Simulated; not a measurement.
**Stack of F-SiSi-F chair under VSi2As4, shifted by a third of the diagonal in a perpendicular field**

Wanted: the out-of-plane response of the stack of F-SiSi-F chair under VSi2As4, shifted by a third of the diagonal. A positive field points along +c.

Calculated with an electronic-structure code; plane-wave DFT, PBE+U-D3(BJ), built-in PAW.

### Step 1. The structure

The cell holds 11 atoms: 2 F, 4 Si, 4 As and 1 V. Cell: a = 3.647 Å, b = 3.646 Å, c = 62.629 Å, α = 90.0°, β = 90.0°, γ = 120.0°. Regions: layer 1: F-SiSi-F chair, 4 atoms (2 F and 2 Si); layer 2: VSi2As4, 7 atoms (4 As, 2 Si and 1 V). Vacuum lies along c.

Structure file:

```cif
data_structure
_symmetry_space_group_name_H-M 'P 1'
_symmetry_Int_Tables_number 1
_cell_length_a 3.6465
_cell_length_b 3.6465
_cell_length_c 62.6287
_cell_angle_alpha 90.000
_cell_angle_beta 90.000
_cell_angle_gamma 120.000
_cell_volume 721.20
loop_
_atom_site_label
_atom_site_type_symbol
_atom_site_fract_x
_atom_site_fract_y
_atom_site_fract_z
_atom_site_occupancy
F1 F 0.66667 0.33333 0.37363 1
Si2 Si 0.66667 0.33333 0.40046 1
Si3 Si 0.33333 0.66667 0.41227 1
F4 F 0.33333 0.66667 0.43910 1
As5 As 0.33333 0.66667 0.48460 1
Si6 Si 0.66667 0.33333 0.49677 1
As7 As 0.66667 0.33333 0.53238 1
V8 V 0.33333 0.66667 0.55549 1
As9 As 0.66667 0.33333 0.57860 1
Si10 Si 0.66667 0.33333 0.61420 1
As11 As 0.33333 0.66667 0.62637 1
```

### Step 2. Relaxation

The starting cell is a guess, so the in-plane lattice and the atoms are relaxed first, with the slab cut off from its images along the normal.

Contents of input.yaml:

```yaml
crystal:
  lattice:
    - [3.6465, 0.0, 0.0]
    - [-1.82325, 3.1579616349, 0.0]
    - [0.0, 0.0, 62.6287023472]
  atoms:
    - { symbol: F, position: [0.6666666667, 0.3333333333, 0.3736306058] }
    - { symbol: Si, position: [0.6666666667, 0.3333333333, 0.4004553672] }
    - { symbol: Si, position: [0.3333333333, 0.6666666667, 0.412271036] }
    - { symbol: F, position: [0.3333333333, 0.6666666667, 0.4390957974] }
    - { symbol: As, position: [0.3333333333, 0.6666666667, 0.4846020892] }
    - { symbol: Si, position: [0.6666666667, 0.3333333333, 0.4967685735] }
    - { symbol: As, position: [0.6666666667, 0.3333333333, 0.5323752509] }
    - { symbol: V, position: [0.3333333333, 0.6666666667, 0.5554857417], spin: 1.0 }
    - { symbol: As, position: [0.6666666667, 0.3333333333, 0.5785962325] }
    - { symbol: Si, position: [0.6666666667, 0.3333333333, 0.6142029099] }
    - { symbol: As, position: [0.3333333333, 0.6666666667, 0.6263693942] }
  periodic: [true, true, false]
magnetization:
  spin_polarized: true
kpoints:
  mp_grid: { grid: [12, 12, 1] }
hamiltonian:
  xc: pbe
  dispersion: d3bj
  hubbard: { sites: [{ species: V, l: d, u_eff: 4.0 }] }
scf:
  occupations: { method: fermi_dirac, width: 0.05 }
  convergence: { dr2_threshold: 1.0e-09 }
relax:
  f_tol: 0.004
  max_steps: 90
  cell: {}
output:
  write_potential: true
  write_density: true
  volumetric_format: npy
```

On the command line:

```console
$ dft run input.yaml --threads 8 --pin off --max-ram 12288MiB --backend cpu --events-out ev --progress --plain --runs-dir out
```

Numbers of over 12 decimals in the logs are rounded to 6 here.

The log of the run:

```text
Warning: relax.cell: scf.convergence.dr2_threshold = 1e-9 eV is looser than the 1.64887415261e-10 eV advised for a relaxation that steers and ends on the stress (1e-10 eV for each atom of the cell: 11, times the square of relax.cell.stress_2d_tol = 0.05 N/m over 25.8 Å (the atoms' height at the walk's start and 5 Å past either face), 1.936e-2 GPa, over a crystal's default 0.05). What an SCF threshold leaves in a stress goes as its square root, and in the free energy as the threshold itself, and one threshold admits the most on a small cell: [figures from the program's tests cut] Set scf.convergence.dr2_threshold to 1.64887415261e-10 eV or tighter. [rest of the remark cut]
F: projections on atomic orbitals take those of the free atom [He] 2s2 2p5, of charge +0.00 (hamiltonian.pseudopotentials.projection_atoms); the dataset's partial waves leave at most 1.6e-8 of an orbital's norm unspanned inside its sphere
Si: projections on atomic orbitals take those of the free atom [Ne] 3s2 3p2, of charge +0.00 (hamiltonian.pseudopotentials.projection_atoms); the dataset's partial waves leave at most 6.1e-8 of an orbital's norm unspanned inside its sphere
As: projections on atomic orbitals take those of the free atom [Ar] 3d10 4s2 4p3, of charge +0.00 (hamiltonian.pseudopotentials.projection_atoms); the dataset's partial waves leave at most 1.7e-6 of an orbital's norm unspanned inside its sphere
V: projections on atomic orbitals take those of the free atom [Ne] 3s2 3p6 3d3 4s2, of charge +0.00 (hamiltonian.pseudopotentials.projection_atoms); the dataset's partial waves leave at most 5.8e-7 of an orbital's norm unspanned inside its sphere
Engine: dft, aarch64-unknown-linux-gnu
Pseudopotentials: kind: paw
Pseudopotential: F, paw, valence charge 7, recommended cutoff 420 eV (normal), F.paw
Pseudopotential: Si, paw, valence charge 4, recommended cutoff 420 eV (normal), Si.paw
Pseudopotential: As, paw, valence charge 15, recommended cutoff 420 eV (normal), As.paw
Pseudopotential: V, paw, valence charge 13, recommended cutoff 420 eV (normal), V.paw
Functional definition: PBE
  parameter kappa = 0.804
  parameter beta = 0.066725
  exchange = pbe_x(kappa = kappa, mu = beta*pi^2/3)
  correlation = pbe_c(beta = beta)
Crystal: 11 atoms, lattice volume = 721.201 Å³
Basis set: ecut = 420 eV, 13853 PW (Γ), exchange–correlation on 50×50×864 points (8 copies of the dense FFT grid, shifted against one another)
Bands: 63, of which v1, the nominal top of the filled ones, is band 52 counted from 1 (51 counted from 0)
Symmetry: 6 space group operations
Space group: P3m1 (ITA 156), of the structure as read, at distance tolerance 9.0e-5 Å
Magnetic group: BNS 156.49 (UNI 1279), of the structure as read, at distance tolerance 9.0e-5 Å
k-points: 19 of 144 (time reversal used)
Non-local potential: F, projectors of the file, l = 0: 2, l = 1: 2, l = 2: 1
Non-local potential: Si, projectors of the file, l = 0: 2, l = 1: 2, l = 2: 2
Non-local potential: As, projectors of the file, l = 0: 2, l = 1: 2, l = 2: 3, l = 3: 1
Non-local potential: V, projectors of the file, l = 0: 3, l = 1: 2, l = 2: 3, l = 3: 1
PAW form: soft (Blöchl's): semilocal exchange-correlation on the pseudo side does not see the compensation charge
PAW one-centre angular grid: F, 110 points (default); XC on 64 Gauss nodes
PAW one-centre angular grid: Si, 110 points (default); XC on 64 Gauss nodes
PAW one-centre angular grid: As, 590 points (default); XC on 64 Gauss nodes
PAW one-centre angular grid: V, 590 points (default); XC on 64 Gauss nodes
Starting moments: Σ|m| = 1 μB on 1 of 11 sites
Initial wavefunctions: pseudopotential atomic-orbital guess
Functional: x = pbe(κ = 0.804, μ = 0.219515), c = pbe(β = 0.066725)
SCF iter   1: F=—  HF=-26497.465606 eV  |F-HF|=—  |Δ(HF+E_count)|=         —  Δρ=1.81e-2 (↑1.62e-2 ↓1.81e-2)  dr2=8.28e0  dr2_m=7.94e-2  M=0.987 μB ∫|m|=1.661 μB  β_m=1.00  ethr=3.10e-3  ⟨swp⟩=12.9  Hψ=13762  notcnv=0  defer=13
preconditioner: auto → none  [metal: Δε(μ)=0.080 eV  Ē_g=8.703 eV  σ=0.050 eV  W_gap=0.38  n_scr=38 (ndim 8)  ℏωp=9.9 eV  f_vac=0.698  D(μ)=0.63/eV (n_scr^D=6)  sad-step TF]
SCF iter   2: F=—  HF=-26496.629275 eV  |F-HF|=—  |Δ(HF+E_count)|=   8.36e-1  Δρ=1.40e-2 (↑1.40e-2 ↓9.89e-3)  dr2=8.07e0  dr2_m=1.75e-1  M=1.227 μB ∫|m|=2.251 μB  β_m=1.00  ethr=3.10e-3  ⟨swp⟩=2.8  Hψ=4375  notcnv=0  defer=112
SCF iter   3: F=—  HF=-26503.379787 eV  |F-HF|=—  |Δ(HF+E_count)|=    6.75e0  Δρ=4.02e-2 (↑4.02e-2 ↓1.64e-2)  dr2=4.24e2  dr2_m=1.28e0  M=0.593 μB ∫|m|=0.686 μB  β_m=0.30  ethr=3.10e-3  ⟨swp⟩=5.5  Hψ=4818  notcnv=0  defer=155
SCF iter   4: F=—  HF=-26548.673734 eV  |F-HF|=—  |Δ(HF+E_count)|=    4.53e1  Δρ=8.29e-2 (↑8.29e-2 ↓7.91e-2)  dr2=1.02e4  dr2_m=6.95e-1  M=2.029 μB ∫|m|=2.582 μB  β_m=1.00  ethr=3.10e-3  ⟨swp⟩=15.6  Hψ=12679  notcnv=0  defer=160
SCF iter   5: F=—  HF=-26499.127913 eV  |F-HF|=—  |Δ(HF+E_count)|=    4.95e1  Δρ=1.11e-2 (↑1.11e-2 ↓1.06e-2)  dr2=1.97e2  dr2_m=4.42e-2  M=1.960 μB ∫|m|=2.710 μB  β_m=1.00  ethr=3.10e-3  ⟨swp⟩=8.6  Hψ=7945  notcnv=0  defer=72
SCF iter   6: F=—  HF=-26498.917282 eV  |F-HF|=—  |Δ(HF+E_count)|=   2.11e-1  Δρ=1.19e-2 (↑1.19e-2 ↓1.13e-2)  dr2=8.55e1  dr2_m=4.14e-2  M=2.089 μB ∫|m|=2.949 μB  β_m=1.00  ethr=3.10e-3  ⟨swp⟩=6.3  Hψ=5795  notcnv=0  defer=88
SCF iter   7: F=—  HF=-26496.651105 eV  |F-HF|=—  |Δ(HF+E_count)|=    2.27e0  Δρ=6.64e-3 (↑6.56e-3 ↓6.64e-3)  dr2=3.43e0  dr2_m=3.51e-2  M=1.558 μB ∫|m|=2.811 μB  β_m=0.30  ethr=3.10e-3  ⟨swp⟩=5.0  Hψ=4914  notcnv=0  defer=89
SCF iter   8: F=—  HF=-26496.426237 eV  |F-HF|=—  |Δ(HF+E_count)|=   2.25e-1  Δρ=5.72e-3 (↑5.72e-3 ↓4.03e-3)  dr2=2.90e0  dr2_m=4.00e-2  M=1.468 μB ∫|m|=2.771 μB  β_m=0.30  ethr=3.10e-3  ⟨swp⟩=2.8  Hψ=3748  notcnv=0  defer=135
SCF iter   9: F=—  HF=-26496.298440 eV  |F-HF|=—  |Δ(HF+E_count)|=   1.28e-1  Δρ=2.72e-3 (↑2.72e-3 ↓2.44e-3)  dr2=1.55e0  dr2_m=5.86e-3  M=1.611 μB ∫|m|=2.953 μB  β_m=1.00  ethr=2.81e-3  ⟨swp⟩=2.8  Hψ=3181  notcnv=0  defer=135
SCF iter  10: F=—  HF=-26496.246748 eV  |F-HF|=—  |Δ(HF+E_count)|=   5.17e-2  Δρ=1.95e-3 (↑1.95e-3 ↓1.20e-3)  dr2=6.19e-1  dr2_m=3.56e-3  M=1.621 μB ∫|m|=3.051 μB  β_m=1.00  ethr=1.51e-3  ⟨swp⟩=2.7  Hψ=3560  notcnv=0  defer=138
SCF iter  11: F=—  HF=-26496.239507 eV  |F-HF|=—  |Δ(HF+E_count)|=   7.24e-3  Δρ=1.97e-3 (↑1.97e-3 ↓1.05e-3)  dr2=4.14e-1  dr2_m=4.16e-3  M=1.537 μB ∫|m|=3.002 μB  β_m=0.30  ethr=6.01e-4  ⟨swp⟩=3.1  Hψ=3160  notcnv=0  defer=138
[...]
SCF iter   1: F=—  HF=-26497.941810 eV  |F-HF|=—  |Δ(HF+E_count)|=         —  Δρ=5.15e-7 (↑5.15e-7 ↓3.97e-7)  dr2=9.15e-9  dr2_m=1.05e-10  M=2.038 μB ∫|m|=3.237 μB  β_m=0.30  ethr=2.37e-7  ⟨swp⟩=5.5  Hψ=51184  notcnv=0
eigensolver tolerance schedule: the retry pair's looser diagonalisation over-reported the residual by 26715.54 of it (diagonalisation noise at an unbounded share of the residual, at the tolerance the schedule requests for it); recorded, not acted on — ethr = c·dr2/N_el stays at c = 1.0e-1
SCF iter   2: F=—  HF=-26497.941986 eV  |F-HF|=—  |Δ(HF+E_count)|=   1.76e-4  Δρ=5.01e-7 (↑5.01e-7 ↓2.84e-7)  dr2=1.39e-8  dr2_m=2.07e-10  M=2.038 μB ∫|m|=3.237 μB  β_m=0.30  ethr=8.88e-12  ⟨swp⟩=6.1  Hψ=22033  notcnv=0
SCF iter   3: F=—  HF=-26497.941986 eV  |F-HF|=—  |Δ(HF+E_count)|=   9.52e-9  Δρ=2.26e-7 (↑2.26e-7 ↓2.26e-7)  dr2=1.33e-8  dr2_m=3.45e-11  M=2.038 μB ∫|m|=3.237 μB  β_m=0.20  ethr=8.88e-12  ⟨swp⟩=2.1  Hψ=6270  notcnv=0
SCF iter   4: F=—  HF=-26497.941986 eV  |F-HF|=—  |Δ(HF+E_count)|=   2.86e-9  Δρ=1.86e-7 (↑1.86e-7 ↓1.55e-7)  dr2=5.26e-9  dr2_m=1.49e-11  M=2.038 μB ∫|m|=3.237 μB  β_m=0.14  ethr=8.88e-12  ⟨swp⟩=1.9  Hψ=5748  notcnv=0
SCF iter   5: F=—  HF=-26497.941986 eV  |F-HF|=—  |Δ(HF+E_count)|=  3.38e-10  Δρ=1.62e-7 (↑1.62e-7 ↓1.26e-7)  dr2=1.23e-9  dr2_m=9.76e-12  M=2.038 μB ∫|m|=3.237 μB  β_m=0.16  ethr=5.11e-12  ⟨swp⟩=1.6  Hψ=5618  notcnv=0
SCF iter   6: F=-26497.941986 eV  HF=-26497.941986 eV  |F-HF|=5.31e-8  |Δ(HF+E_count)|=   3.69e-9  Δρ=1.51e-7 (↑1.51e-7 ↓1.05e-7)  dr2=7.20e-10  dr2_m=1.15e-11  M=2.038 μB ∫|m|=3.237 μB  ethr=1.00e-12  ⟨swp⟩=2.4  Hψ=9840  notcnv=0
SCF 1 converged in 6 iterations: F = -26497.941986 eV  dr2 = 7.20e-10
iter 1 solved again at ethr=1.00e-12 eV; its pass at ethr=9.71e-7 eV (dr2=6.54e-10 eV) is discarded
SCF iter   1: F=—  HF=-26497.941986 eV  |F-HF|=—  |Δ(HF+E_count)|=         —  Δρ=1.46e-7 (↑1.46e-7 ↓1.01e-7)  dr2=6.50e-10  dr2_m=1.15e-11  M=2.038 μB ∫|m|=3.237 μB  ethr=1.00e-12  ⟨swp⟩=1.9  Hψ=49092  notcnv=0
SCF iter   2: F=—  HF=-26497.941986 eV  |F-HF|=—  |Δ(HF+E_count)|=   5.50e-8  Δρ=4.78e-7 (↑4.78e-7 ↓1.68e-7)  dr2=8.82e-9  dr2_m=2.17e-10  M=2.038 μB ∫|m|=3.237 μB  β_m=0.30  ethr=1.00e-12  ⟨swp⟩=5.0  Hψ=25112  notcnv=0  defer=56
SCF iter   3: F=—  HF=-26497.941986 eV  |F-HF|=—  |Δ(HF+E_count)|=   7.24e-9  Δρ=7.15e-7 (↑7.15e-7 ↓4.89e-7)  dr2=2.03e-7  dr2_m=5.38e-10  M=2.038 μB ∫|m|=3.237 μB  β_m=0.18  ethr=1.00e-12  ⟨swp⟩=4.0  Hψ=22118  notcnv=0  defer=56  recentre
SCF iter   4: F=—  HF=-26497.941986 eV  |F-HF|=—  |Δ(HF+E_count)|=   7.41e-9  Δρ=1.36e-7 (↑9.22e-8 ↓1.36e-7)  dr2=1.94e-8  dr2_m=1.50e-11  M=2.038 μB ∫|m|=3.237 μB  β_m=0.13  ethr=1.00e-12  ⟨swp⟩=4.0  Hψ=19471  notcnv=0  defer=56
SCF iter   5: F=-26497.941986 eV  HF=-26497.941986 eV  |F-HF|=1.40e-9  |Δ(HF+E_count)|=  8.44e-10  Δρ=5.07e-8 (↑5.07e-8 ↓3.83e-8)  dr2=1.56e-10  dr2_m=2.11e-12  M=2.038 μB ∫|m|=3.237 μB  ethr=1.00e-12  ⟨swp⟩=1.7  Hψ=22956  notcnv=0
SCF 2 converged in 5 iterations: F = -26497.941986 eV  dr2 = 1.56e-10
WARN: a single-point calculation of the run's input, under the relaxation's own `scf.mixing.negative_modes` where the relaxation goes by `scf.lower_state_search: light` itself or types `scf.max_iter`, was made at the relaxed geometry, from the density of the relaxation's final state, in 11 SCF iterations in all. It converged -0.0 meV from the relaxation's final energy, with moments (0.00, 0.00, 0.00, 0.00, -0.02, 0.00, -0.12, 2.25, -0.12, 0.00, -0.02 Bohr magnetons, atom by atom), which does not count as lower, and the relaxation's result stands. No further magnetic order was relaxed to its end, and one can end lower (see `relax.adjacent_minimum`). [rest of the remark cut]
SCF converged after 9 iterations
Magnetization: 2.0378 μB (52.5189 up, 50.4811 down)
Absolute magnetization: 3.2253 μB (∫|ρ↑−ρ↓|, with the PAW one-centre terms)
Spin contamination: 0.4342 ħ² per cell (⟨S²⟩ above its minimum at these occupations)
Per-site moments (μB) at R_I (Å): [(-5.6407133188141347e-5, 0.668997), (-1.087854950365094e-5, 0.668997), (-4.618005694536287e-5, 0.671089), (-0.000226319, 0.671089), (-0.018609, 0.992800), (-0.00264906, 0.966110), (-0.123676, 0.966110), (2.251459, 1.073793), (-0.124528, 0.965436), (-0.00266835, 0.965436), (-0.018081, 0.993071)]
Free energy (F): -26497.941986 eV
Harris-Foulkes:  -26497.941986 eV  (|F-HF|=1.00e-7)
Internal energy: -26497.925643 eV  (E = F + TS)
E sigma→0 (E₀):  -26497.933814 eV
Entropy (-TS):   -0.016343 eV (-1.486 meV/atom)
Fermi energy:    -5.640815 eV
--- Per-component energies (eV) ---
  E_band       = -2692.587925
  E_kinetic    = 1323.284169
  E_local      = -785150.847495  (includes V_loc(G=0)·N_el)
  E_nonlocal   = -2475.035403
  E_hartree    = 391948.791850
  E_xc         = -825.895273
  E_vxc        = -871.245819  (∫ρ·V_xc dr)
  E_hubbard    = 2.521084  (on-site DFT+U / exact-exchange correction)
  E_vhub       = -2.345523  (the Hubbard potential's part of the band-sum identity)
  E_paw        = -10907.386507  (= ΣΔE_a)
  E_vpaw       = 586.018247  (= ΣTr[D̂ρ^β])
  E_aug_tail   = 0.004456  (compensation charges beyond the density's cutoff)
  E_ewald      = 379589.406222
  E_disp       = -2.768745  (pairwise vdW)
  E_smearing   = -0.016343  (= −TS)
  E_closure    = -0.000000  (closes the sum)
  Σ components = -26497.941986   (vs F -26497.941986, Δ=0.00e0)
--- Forces (eV/Å), atoms counted from 1 ---
  atom   1  F     -0.00016855    -0.00009731    -0.00074581
  atom   2  Si     0.00130184     0.00075162     0.00311496
  atom   3  Si    -0.00130937    -0.00075597    -0.00068423
  atom   4  F      0.00031058     0.00017932    -0.00143451
  atom   5  As     0.00018152     0.00010480    -0.00098907
  atom   6  Si    -0.00076559    -0.00044201     0.00059749
  atom   7  As     0.00197691     0.00114137    -0.00110770
  atom   8  V     -0.00291961    -0.00168564     0.00001213
  atom   9  As     0.00193798     0.00111889     0.00035382
  atom  10  Si    -0.00073760    -0.00042585    -0.00226608
  atom  11  As     0.00019094     0.00011024     0.00310999
  max |Σ_I F_I| component: 3.90e-5 eV/Å
--- 2D stress c σ (N/m, compression-positive) ---
        0.011485       0.018914      -0.000000
        0.018914      -0.010354      -0.000000
       -0.000000      -0.000000       0.000000
  P = ½ c Tr σ = 0.0006 N/m
--- Band table (eV; the first three rows and the last of 86) ---
  k-point 0 ↑: bands = [... 48 lower, -6.1286, -6.1083, -5.9348, -5.8324, -5.7086, -3.6891, -3.6027, -3.4309, ... 7 higher]
  k-point 1 ↑: bands = [... 48 lower, -6.3042, -6.2809, -6.0685, -6.0323, -5.4547, -3.8015, -3.5202, -3.1210, ... 7 higher]
  k-point 2 ↑: bands = [... 48 lower, -6.5191, -6.4432, -6.4224, -6.1308, -5.1512, -4.4370, -3.9308, -3.2057, ... 7 higher]
  k-point 42 ↓: bands = [... 48 lower, -6.5833, -5.8684, -5.7764, -4.2320, -4.1832, -3.8518, -3.7520, -2.7663, ... 7 higher]
  the weakly bound empty levels are not read free of the cell's end (hubbard_term)
--- Relaxed structure (17 steps of the walk, 16 accepted, 3 SCFs on fresh bases) ---
  F+E_penalty+E_count = -26497.94198571 eV   max|allowed force component| = 3.119e-3 eV/Å   (the final SCF, on the basis selected at the relaxed cell)
  cell:  # Å, volume = 755.2511 Å³
    - [3.741628, 0.017298, 0]
    - [-1.855834, 3.214398, 0]
    - [0, 0, 62.6287023472]
  atoms:
    - { symbol: F, position: [0.668734, 0.334367, 0.364711] }
    - { symbol: Si, position: [0.668147, 0.334073, 0.390606] }
    - { symbol: Si, position: [0.332249, 0.666124, 0.403212] }
    - { symbol: F, position: [0.331859, 0.665930, 0.429188] }
    - { symbol: As, position: [0.329421, 0.664711, 0.482791] }
    - { symbol: Si, position: [0.664726, 0.332363, 0.500001] }
    - { symbol: As, position: [0.670529, 0.335265, 0.537396] }
    - { symbol: V, position: [0.336937, 0.668468, 0.560901] }
    - { symbol: As, position: [0.670415, 0.335208, 0.584358] }
    - { symbol: Si, position: [0.664466, 0.332233, 0.621727] }
    - { symbol: As, position: [0.329183, 0.664592, 0.638961] }
```

It took 44 min on 8 threads of Arm Neoverse V2, shared host; peak memory 8.8 GiB.

Relaxation path:

```
step  energy less that of the first step (eV)  largest force component (eV/Å)  volume (Å³)
   1                                   0.0000                          3.0993       721.20
   2                                  -1.0459                          1.3319       731.93
   3                                  -1.3656                          0.4546       743.57
   4                                  -1.5017                          0.1152       752.53
   5                                  -1.5366                          0.0912       749.92
   6                                  -1.5440                          0.0566       749.80
   7                                  -1.5450                          0.0251       750.55
   8                                  -1.5454                          0.0034       750.42
   9                                  -1.5455                          0.0039       750.42
 10*                                  -1.5559                          0.0044       750.42
  11                                  -1.5558                          0.0066       751.24
  12                                  -1.5555                          0.0497       751.50
  13                                  -1.5558                          0.0004       751.52
 14*                                  -1.5560                          0.0004       751.52
  15                                  -1.6884                          0.1772       751.52
  16                                  -1.6953                          0.0556       754.75
  17                                  -1.6959                          0.0196       755.25
  18                                  -1.6959                          0.0073       755.39
  19                                  -1.6960                          0.0031       755.25
 20*                                  -1.6970                          0.0031       755.25
 20*                                  -1.6970                          0.0031       755.25
```

Relaxation steps marked * repeat the geometry before them on a plane-wave basis chosen anew for their cell, so energy and pressure can jump there. Relaxation step 12 was tried and not accepted.

```csv
cell as run,before,after,change
a (Å),3.647,3.742,+2.6 %
b (Å),3.646,3.712,+1.8 %
γ (°),120.00,119.74,-0.2 %
```

The atoms that moved most (Å, along periodic axes as changes of fractional coordinates times the final cell, across vacuum about the mean position):

```
atom      dx      dy      dz  length
As11  -0.012  -0.007   0.789   0.789
  F4  -0.004  -0.002  -0.620   0.621
 Si2   0.004   0.002  -0.617   0.617
 Si3  -0.003  -0.002  -0.567   0.567
  F1   0.006   0.003  -0.559   0.559
Si10  -0.006  -0.004   0.471   0.471
 As9   0.011   0.006   0.361   0.361
  V8   0.010   0.006   0.339   0.339
```

Numbers from this step:

```
energy at zero smearing : -26497.9338 eV
total moment            : 2.038 μB
```

Site moment by atom:

```csv
atom,site moment (μB)
F1,0.00
Si2,0.00
Si3,0.00
F4,0.00
As5,-0.02
Si6,0.00
As7,-0.12
V8,2.25
As9,-0.12
Si10,0.00
As11,-0.02
```

The lattice constant a goes from 3.647 to 3.742 Å.

(Continued in part 2 of 4.)

[Logs are printed without paths, hosts, clocks, repeated set-up lines and the standing remarks that a program may print on its own settings, such as how far it seeks lower states.]

[Hosts, paths, dates, database ids (printed as entryN), source tags and the programs' standing remarks are cut or masked in the printed files.]

[Maps of the electrostatic potential energy from the program leave out the sawtooth potential of an applied field or a dipole correction, so their vacuum need not be flat; planar profiles and work functions include it.]
